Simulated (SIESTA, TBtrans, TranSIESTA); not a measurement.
## Green-function transport: two Rh(100) faces with their outer planes 3.2 Å apart

How does two Rh(100) faces with their outer planes 3.2 Å apart carry current as the voltage rises? The current runs along the third cell vector; the first and last atoms are layers of the leads.

Method: PBEsol, numerical atomic orbitals (DZP), PseudoDojo norm-conserving files converted to PSML; Green functions with half-infinite leads, in the first sound run; inputs show where later runs differ, in SIESTA 5.4.2, TranSIESTA 5.4.2 and TBtrans 5.4.2.

### Step 1. The starting structure

The cell holds 12 atoms: 12 Rh. Its edges and angles: a = 2.708 Å, b = 2.708 Å, c = 24.265 Å, α = 90.0°, β = 90.0°, γ = 90.0°. Regions: left electrode layer, 4 atoms (4 Rh); scattering region, 4 atoms (4 Rh); right electrode layer, 4 atoms (4 Rh). The structure's axis is c.

Coordinates:

```xyz
12
Lattice="2.7082 0.0000 0.0000 0.0000 2.7082 0.0000 0.0000 0.0000 24.2650" Properties=species:S:1:pos:R:3 pbc="T T T"
Rh    0.0000    0.0000    0.9575
Rh    1.3541    1.3541    2.8725
Rh    0.0000    0.0000    4.7875
Rh    1.3541    1.3541    6.7025
Rh    0.0000    0.0000    8.6175
Rh    1.3541    1.3541   10.5325
Rh    0.0000    0.0000   13.7325
Rh    1.3541    1.3541   15.6475
Rh    0.0000    0.0000   17.5625
Rh    1.3541    1.3541   19.4775
Rh    0.0000    0.0000   21.3925
Rh    1.3541    1.3541   23.3075
```

### Step 2. One principal layer of the lead

The half-infinite leads enter through self-energies, which come from the Hamiltonian of one bulk principal layer. This run also gives the lead's Fermi level, to which the junction is matched.

The input, ELEC.fdf:

```
SystemLabel ELEC
NumberOfAtoms 4
NumberOfSpecies 1
%block ChemicalSpeciesLabel
  1 45 Rh
%endblock ChemicalSpeciesLabel
LatticeConstant 1.0 Ang
%block LatticeVectors
  2.708219 0.000000 0.000000
  0.000000 2.708219 0.000000
  0.000000 0.000000 7.660000
%endblock LatticeVectors
AtomicCoordinatesFormat Ang
%block AtomicCoordinatesAndAtomicSpecies
  0.000000 0.000000 0.957500 1
  1.354109 1.354109 2.872500 1
  0.000000 0.000000 4.787500 1
  1.354109 1.354109 6.702500 1
%endblock AtomicCoordinatesAndAtomicSpecies
XC.Functional GGA
XC.Authors PBEsol
PAO.BasisSize DZP
PAO.EnergyShift 0.01 Ry
PAO.SplitNorm 0.15
Mesh.Cutoff 300 Ry
ElectronicTemperature 300 K
Spin non-polarized
MaxSCFIterations 200
SCF.MustConverge true
SCF.DM.Tolerance 0.0001
SCF.H.Tolerance 0.001 eV
SCF.Mixer.Method Pulay
SCF.Mixer.Weight 0.05
SCF.Mixer.History 10
WriteMullikenPop 1
%block kgrid.MonkhorstPack
  10 0 0 0.0
  0 10 0 0.0
  0 0 12 0.0
%endblock kgrid.MonkhorstPack
Diag.ParallelOverK true
TS.HS.Save true
TS.DE.Save true
```

Launch:

```bash
OMP_NUM_THREADS=1 mpirun -n 4 siesta ELEC.fdf > main.lead.out
```

What it wrote:

```text
[set-up: chosen lines alone; mixer, timer, moment and ruler lines and repeats of a warning are left out throughout]
                           *  WELCOME TO SIESTA  *
reinit: Reading from file ELEC.fdf
reinit: System Label: ELEC
Semicore shell(s) with  8 electrons included in the valence for Rh
%block PAO.Basis                 # Define Basis set
# WARNING: This information might be incomplete!
Rh                    5                    # Species label, number of l-shells
 n=4   0   1                         # n, l, Nzeta
   2.641
   1.000
 n=5   0   2                         # n, l, Nzeta
   7.239      5.349
   1.000      1.000
 n=4   1   1                         # n, l, Nzeta
   2.985
   1.000
 n=5   1   1                         # n, l, Nzeta
   7.239
   1.000
 n=4   2   2                         # n, l, Nzeta
   4.772      3.176
   1.000      1.000
%endblock PAO.Basis
siesta: System type = bulk
initatomlists: Number of atoms, orbitals, and projectors:      4    76    72
redata: Spin configuration                          = none
redata: Mesh Cutoff                                 =   300.0000 Ry
redata: Max. number of SCF Iter                     =      200
Total number of electrons:    68.000000
siesta: k-grid: Number of k-points = 660
Attempting to read DM from file... Failed...
InitMesh: MESH = 30 x 30 x 80 = 72000
InitMesh: Mesh cutoff (required, used) =   300.000   301.456 Ry
[...]
iscf     Eharris(eV)        E_KS(eV)     FreeEng(eV)     dDmax    Ef(eV) dHmax(eV)
   scf:    1   -12704.879499   -12742.741111   -12742.749206  0.598465 -0.691216  9.874499
   scf:    2   -12747.672376   -12745.249135   -12745.257246  0.085357 -0.983073  8.763954
   scf:    3   -12758.232588   -12754.567840   -12754.581055  0.586848 -3.340525  0.214979
   scf:    4   -12754.561170   -12754.572444   -12754.585479  0.026554 -3.220277  0.253982
   scf:    5   -12754.580364   -12754.576910   -12754.590078  0.011656 -3.294894  0.092449
   scf:    6   -12754.574356   -12754.575707   -12754.588861  0.002740 -3.281635  0.139451
   scf:    7   -12754.578499   -12754.577246   -12754.590415  0.003964 -3.302401  0.071500
   scf:    8   -12754.577871   -12754.577582   -12754.590756  0.001601 -3.311169  0.043637
mix: Pulay -- inversion failed, > SVD [rank/size] 4 / 7
   scf:    9   -12754.577867   -12754.577770   -12754.590953  0.002201 -3.322662  0.005744
   scf:   10   -12754.577771   -12754.577770   -12754.590954  0.000045 -3.322964  0.004867
   scf:   11   -12754.577770   -12754.577770   -12754.590954  0.000011 -3.323079  0.004598
   scf:   12   -12754.577770   -12754.577771   -12754.590956  0.000273 -3.324940  0.000527
   scf:   13   -12754.577771   -12754.577771   -12754.590956  0.000054 -3.325050  0.000265
SCF Convergence by DM+H criterion
max |DM_out - DM_in|         :     0.0000542891
max |H_out - H_in|      (eV) :     0.0002653297
SCF cycle converged after 13 iterations
[...]
siesta: E_KS(eV) =           -12754.5778
[...]
Max    0.000004    constrained
[...]
siesta: Final energy (eV):
siesta:  Band Struct. =   -2085.155963
siesta:       Kinetic =    4205.348296
siesta:       Hartree =    2079.935862
siesta:         Edftu =       0.000000
siesta:       Eso     =       0.000000
siesta:    Ext. field =       0.000000
siesta:         Exch. =   -1910.166281
siesta:         Corr. =    -133.839397
siesta:     Bulk bias =       0.000000
siesta:   Exch.-corr. =   -2044.005677
siesta:  Ion-electron =   -8748.576270
siesta:       Ion-ion =   -8247.279982
siesta:       Ekinion =       0.000000
siesta: D3 dispersion =       0.000000
siesta:         Total =  -12754.577771
siesta:         Fermi =      -3.325050
[...]
WARNING: BASIS_ENTHALPY and BASIS_HARRIS_ENTHALPY files are deprecated. They will be removed in future releases.
[...]
Mulliken Atomic Populations:
Atom #   charge [q] valence [e]  Species
     1    -0.000006   17.000006  Rh
     2     0.000006   16.999994  Rh
     3    -0.000006   17.000006  Rh
     4     0.000006   16.999994  Rh
--------------------
 Total     0.000000
[...]
Job completed
Job completed
```

Wall time 18 s (4 MPI ranks of Arm Neoverse V1, shared host); peak memory 0.68 GiB.

This step gave:

* free energy: -12754.5910 eV
* Fermi energy: -3.325 eV
* orbitals: 76
* largest coupling past the next principal layer: 0 eV

SIESTA lists orbital radii in bohr. The longest on the lead's atoms, 7.24 bohr, is 3.83 Å, so two such orbitals overlap up to 7.66 Å; the nearest atoms of layers two apart are 9.76 Å apart. The projectors of the pseudopotentials let the Hamiltonian reach a little farther than the overlap.

The open system couples each principal layer to its neighbours alone. The stored Hamiltonian has no element past the next layer.

### Step 3. The junction at zero bias

This step: PBEsol, numerical atomic orbitals (DZP), PseudoDojo norm-conserving files converted to PSML; open system by non-equilibrium Green functions (TranSIESTA 5.4.2).

The scattering region is made self-consistent with the leads attached; the density comes from a contour in the complex plane, and the charge is free to flow in or out.

The input, DEV.fdf:

```
SystemLabel DEV
NumberOfAtoms 12
NumberOfSpecies 1
%block ChemicalSpeciesLabel
  1 45 Rh
%endblock ChemicalSpeciesLabel
LatticeConstant 1.0 Ang
%block LatticeVectors
  2.708219 0.000000 0.000000
  0.000000 2.708219 0.000000
  0.000000 0.000000 24.265000
%endblock LatticeVectors
AtomicCoordinatesFormat Ang
%block AtomicCoordinatesAndAtomicSpecies
  0.000000 0.000000 0.957500 1
  1.354109 1.354109 2.872500 1
  0.000000 0.000000 4.787500 1
  1.354109 1.354109 6.702500 1
  0.000000 0.000000 8.617500 1
  1.354109 1.354109 10.532500 1
  0.000000 0.000000 13.732500 1
  1.354109 1.354109 15.647500 1
  0.000000 0.000000 17.562500 1
  1.354109 1.354109 19.477500 1
  0.000000 0.000000 21.392500 1
  1.354109 1.354109 23.307500 1
%endblock AtomicCoordinatesAndAtomicSpecies
XC.Functional GGA
XC.Authors PBEsol
PAO.BasisSize DZP
PAO.EnergyShift 0.01 Ry
PAO.SplitNorm 0.15
Mesh.Cutoff 300 Ry
ElectronicTemperature 300 K
Spin non-polarized
MaxSCFIterations 200
SCF.MustConverge true
SCF.DM.Tolerance 0.002
SCF.H.Tolerance 0.03 eV
TS.SCF.DM.Tolerance 0.0001
TS.SCF.H.Tolerance 2.205e-04 Ry
SCF.Mixer.Method Pulay
SCF.Mixer.Weight 0.05
SCF.Mixer.History 10
WriteMullikenPop 1
%block kgrid.MonkhorstPack
  10 0 0 0.0
  0 10 0 0.0
  0 0 2 0.0
%endblock kgrid.MonkhorstPack
%block TS.Elecs
  Left
  Right
%endblock TS.Elecs
%block TS.Elec.Left
  HS ELEC.TSHS
  DM-init bulk
  chemical-potential Left
  semi-inf-direction -A3
  electrode-position 1
  bulk true
  Eta 0.0001 eV
  Out-of-core true
  tbt.Out-of-core false
%endblock TS.Elec.Left
%block TS.Elec.Right
  HS ELEC.TSHS
  DM-init bulk
  chemical-potential Right
  semi-inf-direction +A3
  electrode-position end -1
  bulk true
  Eta 0.0001 eV
  Out-of-core true
  tbt.Out-of-core false
%endblock TS.Elec.Right
%block TS.ChemPots
  Left
  Right
%endblock TS.ChemPots
%block TS.ChemPot.Left
  mu V/2
  contour.eq
    begin
      C-Left
      T-Left
    end
%endblock TS.ChemPot.Left
%block TS.Contour.C-Left
  part circle
  from -100.0 eV + V/2 to -10 kT + V/2
  points 40
  method g-legendre
%endblock TS.Contour.C-Left
%block TS.Contour.T-Left
  part tail
  from prev to inf
  points 10
  method g-fermi
%endblock TS.Contour.T-Left
%block TS.ChemPot.Right
  mu -V/2
  contour.eq
    begin
      C-Right
      T-Right
    end
%endblock TS.ChemPot.Right
%block TS.Contour.C-Right
  part circle
  from -100.0 eV - V/2 to -10 kT - V/2
  points 40
  method g-legendre
%endblock TS.Contour.C-Right
%block TS.Contour.T-Right
  part tail
  from prev to inf
  points 10
  method g-fermi
%endblock TS.Contour.T-Right
TS.Elecs.Neglect.Principal true
TS.Contours.Eq.Pole 2.5 eV
%block TS.Contours.nEq
  neq
%endblock TS.Contours.nEq
%block TS.Contour.nEq.neq
  part line
  from -|V|/2 - 5 kT to |V|/2 + 5 kT
  delta 0.02 eV
  method mid-rule
%endblock TS.Contour.nEq.neq
Diag.ParallelOverK true
SaveElectrostaticPotential true
DM.UseSaveDM true
SolutionMethod transiesta
TS.Voltage 0 eV
TS.SCF.dQ.Converge false
TS.Contours.nEq.Eta 0.005 eV
```

Launch:

```bash
OMP_NUM_THREADS=1 mpirun -n 4 siesta DEV.fdf > main.scf0.out
```

What it wrote:

```text
[set-up: chosen lines alone; mixer, timer, moment and ruler lines and repeats of a warning are left out throughout]
                           *  WELCOME TO SIESTA  *
reinit: Reading from file DEV.fdf
reinit: System Label: DEV
Semicore shell(s) with  8 electrons included in the valence for Rh
# WARNING: This information might be incomplete!
siesta: System type = bulk
initatomlists: Number of atoms, orbitals, and projectors:     12   228   216
redata: Spin configuration                          = none
redata: Mesh Cutoff                                 =   300.0000 Ry
redata: Max. number of SCF Iter                     =      200
Total number of electrons:   204.000000
siesta: k-grid: Number of k-points = 116
Electrode: Left has very few k-points in the semi-infinite direction, at least 20 is recommended.
ts: Voltage                                         =    0.0000 Volts
ts: Electronic temperature                          =  300.000000 K
ts: Solution method                                 =    BTD
ts:           >> Electrodes <<
ts: >> Left
ts:   Semi-infinite direction for electrode         = negative wrt. E3
ts:   Chemical shift                                =    0.000000 eV
ts:   Electronic temperature                        =  300.000000 K
ts:   Bulk H, S in electrode region                 =    T
ts: >> Right
ts:   Semi-infinite direction for electrode         = positive wrt. E3
ts:   Chemical shift                                =    0.000000 eV
ts:   Electronic temperature                        =  300.000000 K
ts:   Bulk H, S in electrode region                 =    T
ts:            >> Residual contour <<
ts:    Number of poles                              =   16
ts:          >> Equilibrium contour <<
 Left principal cell is perfect!
 Right principal cell is perfect!
Attempting to read DM, EDM from TSDE file... Failed...
Attempting to read DM from file... Failed...
transiesta: Initialization run using siesta
InitMesh: MESH = 30 x 30 x 256 = 230400
InitMesh: Mesh cutoff (required, used) =   300.000   307.625 Ry
[...]
iscf     Eharris(eV)        E_KS(eV)     FreeEng(eV)     dDmax    Ef(eV) dHmax(eV)
   scf:    1   -37982.181229   -38181.341372   -38181.368917  0.586044 -0.832513 83.398076
   scf:    2   -27571.379634   -34904.902679   -34904.925559  1.376820  0.741380871.003876
   scf:    3   -39122.910133   -38106.689388   -38106.723488  0.853802 -0.924299171.328808
   scf:    4   -38257.725185   -38232.488677   -38232.524928  0.296631 -1.132410 35.104876
   scf:    5   -38238.603448   -38235.948786   -38235.987275  0.085882 -1.474627 43.632014
   scf:    6   -38266.507983   -38259.638546   -38259.676804  0.422999 -3.405036  9.511722
   scf:    7   -38237.708305   -38254.605977   -38254.646578  0.108828 -3.700655 40.874930
   scf:    8   -38243.395034   -38258.423293   -38258.461394  0.093157 -4.032671 27.845441
   scf:    9   -38254.145873   -38256.498532   -38256.536132  0.014788 -4.083698 34.830159
   scf:   10   -38109.625910   -38220.420599   -38220.458306  0.116662 -3.753843 99.067533
   scf:   11   -38273.347203   -38259.832267   -38259.873664  0.073769 -3.929096 20.921270
   scf:   12   -38259.856153   -38259.847823   -38259.889250  0.003686 -3.944626 20.823771
   scf:   13   -38261.790612   -38261.681163   -38261.721535  0.028111 -4.044556  0.693325
   scf:   14   -38261.684144   -38261.682880   -38261.723231  0.000806 -4.044092  0.486820
   scf:   15   -38261.684419   -38261.683899   -38261.724220  0.000578 -4.045721  0.179334
   scf:   16   -38261.684422   -38261.684176   -38261.724471  0.001032 -4.050404  0.130221
   scf:   17   -38261.684680   -38261.684565   -38261.724753  0.004148 -4.071718  0.112647
   scf:   18   -38261.684553   -38261.684619   -38261.724819  0.000196 -4.071604  0.050141
   scf:   19   -38261.684633   -38261.684627   -38261.724826  0.000064 -4.071972  0.031911
   scf:   20   -38261.684640   -38261.684638   -38261.724839  0.000599 -4.075155  0.016366
SCF Convergence by DM+H criterion
max |DM_out - DM_in|         :     0.0005985518
max |H_out - H_in|      (eV) :     0.0163658419
SCF cycle converged after 20 iterations
[...]
*  WELCOME TO TRANSIESTA  *
[...]
transiesta: Initializing bulk DM in electrodes.
[...]
transiesta: Charge distribution, target =    204.00000
Total charge                  [Q]  :    204.01589
Device                        [D]  :     67.25308
Left                          [E1] :    67.23714
Left                 / device [C1] :     0.76283
Right                         [E2] :    67.23714
Right                / device [C2] :     0.76283
Other                         [O]  :      0.76286
Excess charge                [dQ]  :  1.58879E-02
ts-q:         D        E1        C1        E2        C2         dQ
ts-q:    67.172    67.237     0.736    67.237     0.732 -0.123E+00
[...]
iscf     Eharris(eV)        E_KS(eV)     FreeEng(eV)     dDmax    Ef(eV) dHmax(eV)
ts-scf:    1   -48165.783826   -48167.406470   -48167.406470  0.030811 -4.075155  4.707846
ts-q:    68.957    67.237     0.915    67.237     0.923  0.203E+01
ts-scf:    2   -48059.089856   -48166.334395   -48166.334395  0.138981 -4.075155 73.128725
ts-q:    67.272    67.237     0.735    67.237     0.770  0.140E-01
ts-scf:    3   -48146.379232   -48168.552096   -48168.552096  0.147277 -4.075155  2.105911
ts-q:    67.270    67.237     0.757    67.237     0.754  0.178E-01
ts-scf:    4   -48168.887090   -48168.748393   -48168.748393  0.005284 -4.075155  1.152799
ts-q:    67.252    67.237     0.762    67.237     0.764  0.155E-01
ts-scf:    5   -48169.535602   -48169.146557   -48169.146557  0.004205 -4.075155  0.387404
ts-q:    67.249    67.237     0.758    67.237     0.758  0.182E-02
ts-scf:    6   -48168.389979   -48168.772964   -48168.772964  0.001990 -4.075155  0.073641
ts-q:    67.249    67.237     0.759    67.237     0.759  0.366E-02
ts-scf:    7   -48168.861324   -48168.816648   -48168.816648  0.002554 -4.075155  0.067564
ts-q:    67.248    67.237     0.760    67.237     0.760  0.475E-02
ts-scf:    8   -48168.918836   -48168.867485   -48168.867485  0.003587 -4.075155  0.100797
ts-q:    67.244    67.237     0.758    67.237     0.757 -0.392E-02
ts-scf:    9   -48168.831246   -48168.852453   -48168.852453  0.003176 -4.075155  0.110416
ts-q:    67.249    67.237     0.761    67.237     0.762  0.975E-02
ts-scf:   10   -48169.412563   -48169.129596   -48169.129596  0.001347 -4.075155  0.253611
ts-q:    67.245    67.237     0.760    67.237     0.760  0.233E-02
ts-scf:   11   -48168.769429   -48168.951797   -48168.951797  0.001656 -4.075155  0.076328
ts-q:    67.250    67.237     0.763    67.237     0.764  0.152E-01
ts-scf:   12   -48169.480172   -48169.213750   -48169.213750  0.001214 -4.075155  0.409503
ts-q:    67.244    67.237     0.760    67.237     0.760  0.540E-03
ts-scf:   13   -48168.751333   -48168.987504   -48168.987504  0.001791 -4.075155  0.026625
ts-q:    67.244    67.237     0.760    67.237     0.760  0.725E-04
ts-scf:   14   -48168.982817   -48168.985306   -48168.985306  0.000098 -4.075155  0.007741
ts-q:    67.244    67.237     0.760    67.237     0.760 -0.214E-03
ts-scf:   15   -48168.973293   -48168.979389   -48168.979389  0.000090 -4.075155  0.001886
SCF Convergence by DM+H criterion
max |DM_out - DM_in|         :     0.0000902277
max |H_out - H_in|      (eV) :     0.0018862742
     Q(TS) - Q(dev)          :    -0.0002141916
SCF cycle converged after 15 iterations
[...]
siesta: E_KS(eV) =           -38261.7458
[...]
Max    0.356329    constrained
[...]
Max    0.356329    constrained
[...]
transiesta: Charge distribution, target =    204.00000
Total charge                  [Q]  :    203.99979
Device                        [D]  :     67.24359
Left                          [E1] :    67.23714
Left                 / device [C1] :     0.75953
Right                         [E2] :    67.23714
Right                / device [C2] :     0.75952
Other                         [O]  :      0.76286
Excess charge                [dQ]  : -2.14192E-04
[...]
siesta: Final energy (eV):
siesta:  Band Struct. =   -6387.719049
siesta:       Kinetic =   12615.878493
siesta:       Hartree =    9163.331148
siesta:         Edftu =       0.000000
siesta:       Eso     =       0.000000
siesta:    Ext. field =       0.000000
siesta:         Exch. =   -5727.793208
siesta:         Corr. =    -400.580354
siesta:     Bulk bias =       0.000000
siesta:   Exch.-corr. =   -6128.373562
siesta:  Ion-electron =  -32229.670016
siesta:       Ion-ion =  -21682.911903
siesta:       Ekinion =       0.000000
siesta: D3 dispersion =       0.000000
siesta:         Total =  -38261.745841
ts:         E-dN  =       0.000000
ts:     Band Stru =   -2128.922124
ts:       Kinetic =    4213.151668
ts:      Ion-elec =  -33734.176739
ts:         Total =  -48168.979389
siesta:         Fermi =      -4.075155
siesta: Atomic forces (eV/Ang):
siesta:      1   -0.000004   -0.000004    0.000779
siesta:      2   -0.000011   -0.000011    0.014398
siesta:      3   -0.000004   -0.000004   -0.035851
siesta:      4    0.000003    0.000003    0.047621
siesta:      5   -0.000004   -0.000004    0.356222
siesta:      6    0.000002    0.000002    0.214109
siesta:      7   -0.000002   -0.000002   -0.213935
siesta:      8    0.000003    0.000003   -0.356329
siesta:      9   -0.000003   -0.000004   -0.047403
siesta:     10    0.000003    0.000003    0.035713
siesta:     11   -0.000004   -0.000004   -0.014428
siesta:     12    0.000003    0.000003   -0.000851
siesta: ----------------------------------------
siesta:    Tot   -0.000018   -0.000018    0.000045
[...]
WARNING: BASIS_ENTHALPY and BASIS_HARRIS_ENTHALPY files are deprecated. They will be removed in future releases.
[...]
Mulliken Atomic Populations:
Atom #   charge [q] valence [e]  Species
     1    -0.000006   17.000006  Rh
     2    -0.000032   17.000032  Rh
     3    -0.000386   17.000386  Rh
     4     0.002085   16.997915  Rh
     5    -0.046641   17.046641  Rh
     6     0.045073   16.954927  Rh
     7     0.045071   16.954929  Rh
     8    -0.046622   17.046622  Rh
     9     0.002082   16.997918  Rh
    10    -0.000374   17.000374  Rh
    11    -0.000043   17.000043  Rh
    12     0.000006   16.999994  Rh
--------------------
 Total     0.000214
[...]
Job completed
Job completed
```

Elapsed: 2.2 min, on 4 MPI ranks; peak memory 0.85 GiB.

This step gave:

| Item | Value |
| --- | --- |
| orbitals | 228 |
| excess charge of the open region | -2.14e-4 e |

The open region is not held to a fixed charge; it ends 2.1e-4 electron under neutrality, which is small.

(Continued in part 2 of 2.)

[Logs are printed without paths, hosts, clocks, repeated set-up lines and the standing remarks that a program may print on its own settings, such as how far it seeks lower states.]

[Hosts, paths, dates, database ids (printed as entryN), source tags and the programs' standing remarks are cut or masked in the printed files.]

[The hand estimate by Mott's formula is printed only where it lies within 25 % of the full integral.]
